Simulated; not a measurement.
## HfGe2N4 bilayer, AB: dipole of the cell against applied field, fitted and tested on a withheld row

System: HfGe2N4 bilayer, AB, 8 N, 4 Ge and 2 Hf in the cell. Cell as run: a = 3.133, b = 3.133, c = 35.402 Å, angles 90.0, 90.0, 120.0°, 14 atoms. From the study “HfGe2N4 bilayer (AB) in a perpendicular field”.

Method: plane-wave DFT, PBE-D3(BJ), built-in PAW; response to a field along the normal, atoms held. The program's warnings: xc potential rough in thin density. Semilocal functionals give gaps that are too small, and excitons are not included. The field series itself is without spin-orbit coupling. The outer anions sit over the metal atoms, one of several polytypes of such layers and not the lowest for every compound.

The table, with one value held back:

```
applied field (V/Å)  dipole of the cell (e·Å)
               -0.3                   -0.2251
               -0.1                         ?
                  0                    0.0108
                0.1                    0.0894
                0.5                    0.4042
```

Q: What dipole of the cell should the row at applied field = -0.1 V/Å hold? Fit a suitable law to the other rows.

**Law.** In a weak field the induced dipole is proportional to the field, so the points should lie on a straight line whose intercept is the permanent dipole. In symbols, p = c0 + c1 F, with dipole of the cell in e·Å.

**Fit.** Least squares on 4 rows: the means are 0.075 for F and 0.069825 for the value; the sums about the means are Sxx = 0.3275 and Sxy = 0.257622. So c1 = Sxy/Sxx = 0.786634 and c0 = 0.069825 − c1 × 0.075 = 0.010827.

```
applied field (V/Å)  computed       fit  computed − fit
               -0.3   -0.2251  -0.22516         0.00006
                  0    0.0108   0.01083        -0.00003
                0.1    0.0894   0.08949        -0.00009
                0.5    0.4042   0.40414         0.00006
```

The slope, 0.787 e Å²/V, is the response of the cell; times 14.40 eV Å it is a polarisability volume α of 11.3 Å³. Over the cell's area of 8.501 Å², 4πα/A = 16.7 Å, which in a slab model is d (1 − 1/ε).

**Prediction.** At applied field = -0.1 V/Å the law predicts -0.06784 e·Å. The computed value is -0.0677 e·Å, 0.00014 above the prediction. The row lies between fitted rows, so this is an interpolation. The miss is 2.2 times the rms residual of the fit, 0.00006.

Wall times in the study that this comes from, which may hold more runs than are used here (PBE-D3(BJ), HfGe2N4, 14 atoms, k-mesh 18×18×1, cutoff 420 eV), all on 4 threads of Intel Xeon Platinum 8488C (Sapphire Rapids), shared host:

| run | runs | wall time |
| --- | --- | --- |
| SCF, bands and DOS | 2 | 92 to 100 s each |
| SCF and bands | 3 | 64 to 66 s each |

[Logs are printed without paths, hosts, clocks, repeated set-up lines and the standing remarks that a program may print on its own settings, such as how far it seeks lower states.]

[Hosts, paths, dates, database ids (printed as entryN), source tags and the programs' standing remarks are cut or masked in the printed files.]

[Maps of the electrostatic potential energy from the program leave out the sawtooth potential of an applied field or a dipole correction, so their vacuum need not be flat; planar profiles and work functions include it.]
